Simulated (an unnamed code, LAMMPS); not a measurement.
# Site preference of P in place of Si in glassy 63SiO2-7Al2O3-11FeO-7MgO-4CaO-4Na2O-4K2O (mol %) (79 atoms), part 3 of 4

Aim: make P in place of Si at several sites of glassy 63SiO2-7Al2O3-11FeO-7MgO-4CaO-4Na2O-4K2O (mol %) (79 atoms), relax each, and compare their energies.

unnamed code; Kohn-Sham DFT, PBE, PAW (set soft_2), plane waves.

The cell: 17 Si, 4 Al, 3 Fe, 2 Mg, 1 Ca, 2 Na, 2 K and 48 O. The quench rate of 50 K/ps far exceeds what a furnace or splat quench reaches. The starting topology of bonds comes from the classical model. Without a Hubbard term or exact exchange, open shells on Fe are likely too delocalised. Sampling is at Γ alone, for a cell whose shortest periodic width is 10 Å.

So far. Step 2 (Single point at the start): The r.m.s. force at the start is 0.80 eV/Å. Step 3 (Relaxation): The relaxation converged after 17 steps, 4.82 eV below its start, with a largest force component of 0.039 eV/Å.

### 5. P on a site of Si, site Si15

The site has 4 bonded neighbours (O4) at 1.65 Å on average, by cutoffs that count no bonds between two metal atoms or like ions. The change is made in the relaxed cell and the atoms are relaxed again, with spin allowed.

The input, input.yaml:

```yaml
crystal:
  lattice:
    - [10.21078, 0.0, 0.0]
    - [0.0, 10.21078, 0.0]
    - [0.0, 0.0, 10.21078]
  atoms:
    [... atom lines 1 to 11 left out ...]
    - { symbol: Si, position: [0.26768, 0.67442, 0.59883] }
    - { symbol: Si, position: [0.6565, 0.84998, 0.56587] }
    - { symbol: Si, position: [0.59737, 0.93362, 0.86905] }
    - { symbol: P, position: [0.90289, 0.03246, 0.56857] }
    - { symbol: Si, position: [0.62632, 0.54267, 0.60883] }
    - { symbol: Si, position: [0.627, 0.55382, 0.14837] }
    - { symbol: Al, position: [0.75421, 0.23605, 0.45037] }
    [... atom lines 19 to 79 left out ...]
magnetization:
  spin_polarized: true
kpoints:
  mp_grid: { grid: [1, 1, 1] }
hamiltonian:
  xc: pbe
scf:
  occupations: { method: gaussian, width: 0.05 }
  lower_state_search: "off"
output:
  forces: true
  eigenvalues: true
relax:
  f_tol: 0.05
  max_steps: 90
```

Started as:

```console
$ dft run input.yaml --threads 4 --pin off --max-ram 8192MiB --backend cpu --events-out ev --progress --plain --runs-dir out
```

Numbers of over 12 decimals in the logs are rounded to 6 here.

Output:

```text
[...]
Crystal: 79 atoms, lattice volume = 1064.576 Å³
Basis set: ecut = 420 eV, 20815 PW (Γ), exchange–correlation on 144×144×144 points (8 copies of the dense FFT grid, shifted against one another)
Bands: 327, of which v1, the nominal top of the filled ones, is band 242 counted from 1 (241 counted from 0)
Symmetry: 1 space group operations
[...]
k-points: 1
[...]
Starting moments: Σ|m| = 12 μB on 3 of 79 sites
[...]
SCF iter   1: F=—  HF=-65649.573085 eV  |F-HF|=—  |Δ(HF+E_count)|=         —  Δρ=1.95e-1 (↑1.95e-1 ↓6.48e-2)  dr2=1.03e3  dr2_m=5.76e1  M=-0.051 μB ∫|m|=0.819 μB  β_m=0.30  ethr=3.10e-3  ⟨swp⟩=11.0  Hψ=3334  notcnv=0  defer=111
[...]
SCF iter  29: F=-65546.311871 eV  HF=-65546.311905 eV  |F-HF|=3.35e-5  |Δ(HF+E_count)|=   1.08e-5  Δρ=5.31e-5 (↑5.31e-5 ↓9.18e-6)  dr2=4.14e-5  dr2_m=5.81e-6  M=-11.000 μB ∫|m|=11.687 μB  ethr=1.29e-8  ⟨swp⟩=17.0  Hψ=5200  notcnv=0
SCF 1 converged in 29 iterations: F = -65546.311871 eV  dr2 = 4.14e-5
[...]
relax step   1: F+E_penalty+E_count = -65546.31187126 eV  Δ(F+E_penalty+E_count) = +0.000e0 eV  max|allowed force component| = 3.567e0 eV/Å  Δτ_max = 0.0000 Å  (29 SCF iters, dr2 threshold 6.25e-5 eV, accepted)
[... from here on, the SCF cycles and remarks between the steps are left out ...]
relax step   2: F+E_penalty+E_count = -65546.88131189 eV  Δ(F+E_penalty+E_count) = -5.694e-1 eV  max|allowed force component| = 2.340e0 eV/Å  Δτ_max = 0.1960 Å  (10 SCF iters, dr2 threshold 1.00e-4 eV, accepted)
relax step   3: F+E_penalty+E_count = -65547.22587249 eV  Δ(F+E_penalty+E_count) = -3.446e-1 eV  max|allowed force component| = 1.017e0 eV/Å  Δτ_max = 0.1934 Å  (15 SCF iters, dr2 threshold 1.00e-4 eV, accepted)
relax step   4: F+E_penalty+E_count = -65547.29957909 eV  Δ(F+E_penalty+E_count) = -7.371e-2 eV  max|allowed force component| = 2.651e-1 eV/Å  Δτ_max = 0.0986 Å  (10 SCF iters, dr2 threshold 1.00e-4 eV, accepted)
relax step   5: F+E_penalty+E_count = -65547.23727816 eV  Δ(F+E_penalty+E_count) = +6.230e-2 eV  max|allowed force component| = 7.002e-1 eV/Å  Δτ_max = 0.2000 Å  (17 SCF iters, dr2 threshold 4.77e-6 eV, rejected (line search))
relax step   6: F+E_penalty+E_count = -65547.34904026 eV  Δ(F+E_penalty+E_count) = -4.946e-2 eV  max|allowed force component| = 1.432e-1 eV/Å  Δτ_max = 0.0822 Å  (22 SCF iters, accepted)
relax step   7: F+E_penalty+E_count = -65547.35597128 eV  Δ(F+E_penalty+E_count) = -6.931e-3 eV  max|allowed force component| = 1.367e-1 eV/Å  Δτ_max = 0.0269 Å  (19 SCF iters, accepted)
relax step   8: F+E_penalty+E_count = -65547.36611543 eV  Δ(F+E_penalty+E_count) = -1.014e-2 eV  max|allowed force component| = 1.038e-1 eV/Å  Δτ_max = 0.0459 Å  (17 SCF iters, dr2 threshold 5.46e-6 eV, accepted)
relax step   9: F+E_penalty+E_count = -65547.37271836 eV  Δ(F+E_penalty+E_count) = -6.603e-3 eV  max|allowed force component| = 3.037e-1 eV/Å  Δτ_max = 0.0663 Å  (17 SCF iters, dr2 threshold 6.21e-6 eV, accepted)
relax step  10: F+E_penalty+E_count = -65547.38565374 eV  Δ(F+E_penalty+E_count) = -1.294e-2 eV  max|allowed force component| = 1.275e-1 eV/Å  Δτ_max = 0.0585 Å  (16 SCF iters, dr2 threshold 5.32e-5 eV, accepted)
relax step  11: F+E_penalty+E_count = -65547.40370906 eV  Δ(F+E_penalty+E_count) = -1.806e-2 eV  max|allowed force component| = 1.926e-1 eV/Å  Δτ_max = 0.0499 Å  (20 SCF iters, dr2 threshold 2.86e-6 eV, accepted)
relax step  12: F+E_penalty+E_count = -65547.40584707 eV  Δ(F+E_penalty+E_count) = -2.138e-3 eV  max|allowed force component| = 3.414e-1 eV/Å  Δτ_max = 0.1950 Å  (20 SCF iters, dr2 threshold 6.53e-6 eV, accepted)
relax step  13: F+E_penalty+E_count = -65547.42024236 eV  Δ(F+E_penalty+E_count) = -1.440e-2 eV  max|allowed force component| = 2.996e-1 eV/Å  Δτ_max = 0.1105 Å  (10 SCF iters, dr2 threshold 1.00e-4 eV, accepted)
relax step  14: F+E_penalty+E_count = -65547.45511070 eV  Δ(F+E_penalty+E_count) = -3.487e-2 eV  max|allowed force component| = 1.252e-1 eV/Å  Δτ_max = 0.1493 Å  (16 SCF iters, dr2 threshold 6.92e-5 eV, accepted)
relax step  15: F+E_penalty+E_count = -65547.46506452 eV  Δ(F+E_penalty+E_count) = -9.954e-3 eV  max|allowed force component| = 7.531e-2 eV/Å  Δτ_max = 0.0355 Å  (16 SCF iters, dr2 threshold 2.74e-6 eV, accepted)
relax step  16: F+E_penalty+E_count = -65547.47166170 eV  Δ(F+E_penalty+E_count) = -6.597e-3 eV  max|allowed force component| = 1.263e-1 eV/Å  Δτ_max = 0.0530 Å  (19 SCF iters, accepted)
relax step  17: F+E_penalty+E_count = -65547.47523653 eV  Δ(F+E_penalty+E_count) = -3.575e-3 eV  max|allowed force component| = 7.669e-2 eV/Å  Δτ_max = 0.0266 Å  (14 SCF iters, dr2 threshold 5.77e-6 eV, accepted)
relax step  18: F+E_penalty+E_count = -65547.47731325 eV  Δ(F+E_penalty+E_count) = -2.077e-3 eV  max|allowed force component| = 5.443e-2 eV/Å  Δτ_max = 0.0179 Å  (17 SCF iters, accepted)
relax step  19: F+E_penalty+E_count = -65547.47900852 eV  Δ(F+E_penalty+E_count) = -1.695e-3 eV  max|allowed force component| = 2.857e-2 eV/Å  Δτ_max = 0.0276 Å  (19 SCF iters, accepted)
SCF converged after 19 iterations
Magnetization: -11.0000 μB (236.0000 up, 247.0000 down)
Absolute magnetization: 11.3634 μB (∫|ρ↑−ρ↓|, with the PAW one-centre terms)
[...]
Per-site moments (μB) at R_I (Å): [(0.000116756, 0.661539), (-0.00346153, 0.650169), (9.674880292266998e-5, 0.671651), (5.5064731987122676e-5, 0.656800), (-0.00353391, 0.665331), [...]
Free energy (F): -65547.479009 eV
[...]
Internal energy: -65547.476115 eV  (E = F + TS)
E sigma→0 (E₀):  -65547.477562 eV
Entropy (-TS):   -0.002894 eV (-0.037 meV/atom)
Fermi energy:    6.860510 eV
[...]
--- Forces (eV/Å), atoms counted from 1 ---
  atom   1  Si    -0.00302298    -0.01860208     0.00240077
  atom   2  Si    -0.00547460     0.00676586    -0.00670732
  atom   3  Si     0.00219344     0.00735487    -0.00022517
  atom   4  Si    -0.00342580    -0.01290060    -0.00072615
  atom   5  Si    -0.00570726     0.00999636    -0.01013352
  atom   6  Si    -0.02857304    -0.01672849     0.01117197
  atom   7  Si    -0.00718451    -0.00288165     0.00870090
  atom   8  Si     0.01426570     0.00108012    -0.01101053
  atom   9  Si     0.00226899    -0.00237038    -0.00340771
  atom  10  Si     0.00607139    -0.00914162     0.01353477
  atom  11  Si    -0.00298104    -0.00077973    -0.01534898
  atom  12  Si     0.00000495     0.00219198     0.00051095
  atom  13  Si     0.01368271     0.01010893    -0.00452367
  atom  14  Si    -0.01518618    -0.00161668    -0.01068449
[...]
atom  78  O     -0.00517819     0.00041197     0.00135519
  atom  79  O     -0.01221579     0.00732428     0.00225767
  max |Σ_I F_I| component: 7.68e-5 eV/Å
--- Band table (eV) ---
[...]
--- Relaxed structure (19 steps of the walk, 18 accepted, 0 SCFs on fresh bases) ---
  F+E_penalty+E_count = -65547.47900852 eV   max|allowed force component| = 2.857e-2 eV/Å
  atoms:
    - { symbol: Si, position: [0.332635, 0.283558, 0.824212] }
    - { symbol: Si, position: [0.012190, 0.831579, 0.948603] }
    - { symbol: Si, position: [0.461746, 0.539862, 0.884783] }
    - { symbol: Si, position: [0.046846, 0.334725, 0.114814] }
[...]
- { symbol: O, position: [0.475325, 0.238378, 0.776596] }
```

Elapsed: 8 min, on 4 threads of Intel Xeon Platinum 8259CL at 2.50GHz (Skylake/Cascade Lake), shared host; peak memory 2.4 GiB.

The relaxation converged after 19 steps, 1.17 eV below its start, with a largest force component of 0.029 eV/Å.

Local excerpt of 10 atoms (numbers count through the whole input) about the P atom, after relaxation; x, y, z are measured from there.

| atom | x | y | z | distance (Å) | bonds | moment (μB) |
| --- | --- | --- | --- | --- | --- | --- |
| P15 | 0.00 | 0.00 | 0.00 | 0.00 | 4 | 0.00 |
| O46 | -0.07 | 0.62 | 1.38 | 1.51 | 2 | -0.01 |
| O40 | 1.44 | -0.47 | -0.35 | 1.56 | 3 | -0.04 |
| O43 | -0.34 | 0.93 | -1.21 | 1.57 | 3 | 0.00 |
| O55 | -0.96 | -1.27 | -0.15 | 1.60 | 2 | -0.01 |
| Fe23 | 1.56 | -1.97 | 0.87 | 2.66 | 4 | -2.92 |
| Al18 | -1.59 | 2.20 | -1.01 | 2.90 | 4 | 0.00 |
| O38 | -2.49 | 1.65 | 0.34 | 3.01 | 3 | 0.00 |
| Na29 | 1.73 | 0.94 | -2.34 | 3.06 | 4 | 0.00 |
| Si13 | -2.59 | -1.77 | 0.02 | 3.14 | 4 | 0.00 |

The column of bonds counts only the pairs O-Si within 2.12 Å, O-Al within 2.23 Å, O-Fe within 2.63 Å, O-K within 3.27 Å, O-Mg within 2.42 Å, O-Na within 2.71 Å, O-Ca within 2.83 Å, O-P within 2.02 Å; other neighbours, such as metal atoms beside each other in a compound, aren't counted, and periodic images can show an atom twice.

The largest move is 0.62 Å, by Fe24.

### 6. P on a site of Si, site Si13

The site has 4 bonded neighbours (O4) at 1.65 Å on average. 

input.yaml, the sections that differ from step 5:

```yaml
crystal:
  lattice:
    - [10.21078, 0.0, 0.0]
    - [0.0, 10.21078, 0.0]
    - [0.0, 0.0, 10.21078]
  atoms:
    [... atom lines 1 to 9 left out ...]
    - { symbol: Si, position: [0.12782, 0.41459, 0.66496] }
    - { symbol: Si, position: [0.90071, 0.57185, 0.03658] }
    - { symbol: Si, position: [0.26768, 0.67442, 0.59883] }
    - { symbol: P, position: [0.6565, 0.84998, 0.56587] }
    - { symbol: Si, position: [0.59737, 0.93362, 0.86905] }
    - { symbol: Si, position: [0.90289, 0.03246, 0.56857] }
    - { symbol: Si, position: [0.62632, 0.54267, 0.60883] }
    [... atom lines 17 to 79 left out ...]
# magnetization, kpoints, hamiltonian, scf, output, relax: as in step 5
```

Output:

```text
[...]
Crystal: 79 atoms, lattice volume = 1064.576 Å³
Basis set: ecut = 420 eV, 20815 PW (Γ), exchange–correlation on 144×144×144 points (8 copies of the dense FFT grid, shifted against one another)
Bands: 327, of which v1, the nominal top of the filled ones, is band 242 counted from 1 (241 counted from 0)
Symmetry: 1 space group operations
[...]
k-points: 1
[...]
Starting moments: Σ|m| = 12 μB on 3 of 79 sites
[...]
SCF iter   1: F=—  HF=-65650.551716 eV  |F-HF|=—  |Δ(HF+E_count)|=         —  Δρ=1.95e-1 (↑1.95e-1 ↓6.47e-2)  dr2=1.03e3  dr2_m=5.76e1  M=-0.049 μB ∫|m|=0.816 μB  β_m=0.30  ethr=3.10e-3  ⟨swp⟩=11.0  Hψ=3329  notcnv=0  defer=106
[...]
SCF iter   5: F=—  HF=-65557.357433 eV  |F-HF|=—  |Δ(HF+E_count)|=    1.22e1  Δρ=7.48e-2 (↑7.48e-2 ↓2.52e-2)  dr2=1.33e2  dr2_m=9.57e0  M=-11.000 μB ∫|m|=11.171 μB  β_m=0.04  ethr=3.10e-3  ⟨swp⟩=3.0  Hψ=1286  notcnv=0  defer=158
[...]
SCF iter  26: F=—  HF=-65545.536494 eV  |F-HF|=—  |Δ(HF+E_count)|=   1.88e-5  Δρ=7.58e-5 (↑7.58e-5 ↓2.23e-5)  dr2=1.07e-4  dr2_m=9.96e-6  M=-11.000 μB ∫|m|=11.801 μB  β_m=0.67  ethr=1.29e-8  ⟨swp⟩=18.5  Hψ=4566  notcnv=0
SCF iter  27: F=-65545.536446 eV  HF=-65545.536493 eV  |F-HF|=4.74e-5  |Δ(HF+E_count)|=   6.47e-7  Δρ=5.34e-5 (↑5.34e-5 ↓1.06e-5)  dr2=5.16e-5  dr2_m=5.25e-6  M=-11.000 μB ∫|m|=11.802 μB  ethr=1.29e-8  ⟨swp⟩=3.0  Hψ=2126  notcnv=0
SCF 1 converged in 27 iterations: F = -65545.536446 eV  dr2 = 5.16e-5
[...]
relax step   1: F+E_penalty+E_count = -65545.53644576 eV  Δ(F+E_penalty+E_count) = +0.000e0 eV  max|allowed force component| = 3.543e0 eV/Å  Δτ_max = 0.0000 Å  (27 SCF iters, dr2 threshold 6.25e-5 eV, accepted)
[... from here on, the SCF cycles and remarks between the steps are left out ...]
relax step   2: F+E_penalty+E_count = -65546.04760266 eV  Δ(F+E_penalty+E_count) = -5.112e-1 eV  max|allowed force component| = 2.427e0 eV/Å  Δτ_max = 0.1949 Å  (11 SCF iters, dr2 threshold 1.00e-4 eV, accepted)
relax step   3: F+E_penalty+E_count = -65546.15046006 eV  Δ(F+E_penalty+E_count) = -1.029e-1 eV  max|allowed force component| = 3.746e0 eV/Å  Δτ_max = 0.1949 Å  (10 SCF iters, dr2 threshold 1.00e-4 eV, accepted)
relax step   4: F+E_penalty+E_count = -65546.41966887 eV  Δ(F+E_penalty+E_count) = -2.692e-1 eV  max|allowed force component| = 9.466e-1 eV/Å  Δτ_max = 0.2000 Å  (16 SCF iters, dr2 threshold 1.00e-4 eV, accepted)
relax step   5: F+E_penalty+E_count = -65546.55904176 eV  Δ(F+E_penalty+E_count) = -1.394e-1 eV  max|allowed force component| = 3.026e-1 eV/Å  Δτ_max = 0.1338 Å  (14 SCF iters, dr2 threshold 5.72e-5 eV, accepted)
relax step   6: F+E_penalty+E_count = -65546.57511268 eV  Δ(F+E_penalty+E_count) = -1.607e-2 eV  max|allowed force component| = 2.800e-1 eV/Å  Δτ_max = 0.0473 Å  (15 SCF iters, dr2 threshold 5.85e-6 eV, accepted)
relax step   7: F+E_penalty+E_count = -65546.59104788 eV  Δ(F+E_penalty+E_count) = -1.594e-2 eV  max|allowed force component| = 1.161e-1 eV/Å  Δτ_max = 0.0617 Å  (14 SCF iters, dr2 threshold 8.01e-6 eV, accepted)
relax step   8: F+E_penalty+E_count = -65546.60701432 eV  Δ(F+E_penalty+E_count) = -1.597e-2 eV  max|allowed force component| = 1.125e-1 eV/Å  Δτ_max = 0.1110 Å  (20 SCF iters, accepted)
relax step   9: F+E_penalty+E_count = -65546.61532854 eV  Δ(F+E_penalty+E_count) = -8.314e-3 eV  max|allowed force component| = 3.324e-1 eV/Å  Δτ_max = 0.1863 Å  (24 SCF iters, accepted)
relax step  10: F+E_penalty+E_count = -65546.64160689 eV  Δ(F+E_penalty+E_count) = -2.628e-2 eV  max|allowed force component| = 2.298e-1 eV/Å  Δτ_max = 0.0514 Å  (11 SCF iters, dr2 threshold 1.00e-4 eV, accepted)
relax step  11: F+E_penalty+E_count = -65546.71822642 eV  Δ(F+E_penalty+E_count) = -7.662e-2 eV  max|allowed force component| = 3.048e-1 eV/Å  Δτ_max = 0.1928 Å  (15 SCF iters, dr2 threshold 2.53e-5 eV, accepted)
relax step  12: F+E_penalty+E_count = -65546.79999145 eV  Δ(F+E_penalty+E_count) = -8.177e-2 eV  max|allowed force component| = 2.661e-1 eV/Å  Δτ_max = 0.1982 Å  (15 SCF iters, dr2 threshold 4.44e-5 eV, accepted)
relax step  13: F+E_penalty+E_count = -65546.89311713 eV  Δ(F+E_penalty+E_count) = -9.313e-2 eV  max|allowed force component| = 3.445e-1 eV/Å  Δτ_max = 0.1430 Å  (13 SCF iters, dr2 threshold 5.39e-5 eV, accepted)
relax step  14: F+E_penalty+E_count = -65546.94489409 eV  Δ(F+E_penalty+E_count) = -5.178e-2 eV  max|allowed force component| = 5.165e-1 eV/Å  Δτ_max = 0.1947 Å  (10 SCF iters, dr2 threshold 9.05e-5 eV, accepted)
relax step  15: F+E_penalty+E_count = -65546.98467873 eV  Δ(F+E_penalty+E_count) = -3.978e-2 eV  max|allowed force component| = 3.215e-1 eV/Å  Δτ_max = 0.1010 Å  (12 SCF iters, dr2 threshold 1.00e-4 eV, accepted)
relax step  16: F+E_penalty+E_count = -65547.01429637 eV  Δ(F+E_penalty+E_count) = -2.962e-2 eV  max|allowed force component| = 4.308e-1 eV/Å  Δτ_max = 0.0515 Å  (9 SCF iters, dr2 threshold 4.00e-5 eV, accepted)
relax step  17: F+E_penalty+E_count = -65547.04189181 eV  Δ(F+E_penalty+E_count) = -2.760e-2 eV  max|allowed force component| = 1.523e-1 eV/Å  Δτ_max = 0.0457 Å  (9 SCF iters, dr2 threshold 7.19e-5 eV, accepted)
relax step  18: F+E_penalty+E_count = -65547.04876831 eV  Δ(F+E_penalty+E_count) = -6.876e-3 eV  max|allowed force component| = 3.261e-1 eV/Å  Δτ_max = 0.2000 Å  (14 SCF iters, dr2 threshold 2.90e-6 eV, accepted)
relax step  19: F+E_penalty+E_count = -65547.08185842 eV  Δ(F+E_penalty+E_count) = -3.309e-2 eV  max|allowed force component| = 2.101e-1 eV/Å  Δτ_max = 0.1909 Å  (9 SCF iters, dr2 threshold 1.33e-5 eV, accepted)
relax step  20: F+E_penalty+E_count = -65547.09506331 eV  Δ(F+E_penalty+E_count) = -1.320e-2 eV  max|allowed force component| = 1.251e-1 eV/Å  Δτ_max = 0.0476 Å  (8 SCF iters, dr2 threshold 1.83e-5 eV, accepted)
relax step  21: F+E_penalty+E_count = -65547.10146955 eV  Δ(F+E_penalty+E_count) = -6.406e-3 eV  max|allowed force component| = 9.322e-2 eV/Å  Δτ_max = 0.0295 Å  (8 SCF iters, dr2 threshold 5.55e-6 eV, accepted)
relax step  22: F+E_penalty+E_count = -65547.11161176 eV  Δ(F+E_penalty+E_count) = -1.014e-2 eV  max|allowed force component| = 5.327e-2 eV/Å  Δτ_max = 0.0932 Å  (11 SCF iters, dr2 threshold 3.08e-6 eV, accepted)
relax step  23: F+E_penalty+E_count = -65547.11835476 eV  Δ(F+E_penalty+E_count) = -6.743e-3 eV  max|allowed force component| = 6.607e-2 eV/Å  Δτ_max = 0.0943 Å  (16 SCF iters, accepted)
relax step  24: F+E_penalty+E_count = -65547.12313618 eV  Δ(F+E_penalty+E_count) = -4.781e-3 eV  max|allowed force component| = 8.898e-2 eV/Å  Δτ_max = 0.1559 Å  (14 SCF iters, accepted)
relax step  25: F+E_penalty+E_count = -65547.12668038 eV  Δ(F+E_penalty+E_count) = -3.544e-3 eV  max|allowed force component| = 7.553e-2 eV/Å  Δτ_max = 0.0147 Å  (8 SCF iters, dr2 threshold 7.92e-6 eV, accepted)
relax step  26: F+E_penalty+E_count = -65547.12983678 eV  Δ(F+E_penalty+E_count) = -3.156e-3 eV  max|allowed force component| = 6.698e-2 eV/Å  Δτ_max = 0.0621 Å  (9 SCF iters, dr2 threshold 4.11e-6 eV, accepted)
relax step  27: F+E_penalty+E_count = -65547.13094161 eV  Δ(F+E_penalty+E_count) = -1.105e-3 eV  max|allowed force component| = 4.399e-2 eV/Å  Δτ_max = 0.0312 Å  (9 SCF iters, dr2 threshold 3.23e-6 eV, accepted)
relax step  28: F+E_penalty+E_count = -65547.13094405 eV  Δ(F+E_penalty+E_count) = -2.444e-6 eV  max|allowed force component| = 4.403e-2 eV/Å  Δτ_max = 0.0000 Å  (7 SCF iters, accepted)
SCF converged after 7 iterations
Magnetization: -11.0000 μB (236.0000 up, 247.0000 down)
Absolute magnetization: 11.4496 μB (∫|ρ↑−ρ↓|, with the PAW one-centre terms)
[...]
Per-site moments (μB) at R_I (Å): [(1.2528336981725054e-5, 0.660218), (-0.00354131, 0.650488), (-1.5474932710664864e-6, 0.672355), (-0.000271324, 0.655391), (-0.00282862, 0.666370), [...]
Free energy (F): -65547.130944 eV
[...]
Internal energy: -65547.130944 eV  (E = F + TS)
E sigma→0 (E₀):  -65547.130944 eV
Fermi energy:    6.730538 eV
[...]
Σ components = -65547.130944   (vs F -65547.130944, Δ=0.00e0)
--- Forces (eV/Å), atoms counted from 1 ---
  atom   1  Si     0.03383601    -0.00923692    -0.00828769
  atom   2  Si     0.00904264     0.00075101     0.00116620
  atom   3  Si     0.01457473     0.00858740    -0.00540871
  atom   4  Si     0.00142946     0.00027484    -0.00034030
[...]
atom  79  O     -0.01763765     0.00434268     0.00025906
  max |Σ_I F_I| component: 1.29e-4 eV/Å
--- Band table (eV) ---
[...]
--- Relaxed structure (28 steps of the walk, 28 accepted, 0 SCFs on fresh bases) ---
  F+E_penalty+E_count = -65547.13094405 eV   max|allowed force component| = 4.403e-2 eV/Å
  atoms:
    - { symbol: Si, position: [0.331960, 0.285827, 0.829047] }
    - { symbol: Si, position: [0.018002, 0.840661, 0.945017] }
    - { symbol: Si, position: [0.462312, 0.541685, 0.880558] }
    - { symbol: Si, position: [0.052636, 0.341657, 0.115436] }
[...]
- { symbol: O, position: [0.474542, 0.241564, 0.781285] }
```

Elapsed: 10 min, on 4 threads; peak memory 2.4 GiB.

The relaxation converged after 28 steps, 1.59 eV below its start, with a largest force component of 0.044 eV/Å.

(Continued in part 4 of 4.)

[Logs are printed without paths, hosts, clocks, repeated set-up lines and the standing remarks that a program may print on its own settings, such as how far it seeks lower states.]

[Hosts, paths, dates, database ids (printed as entryN), source tags and the programs' standing remarks are cut or masked in the printed files.]
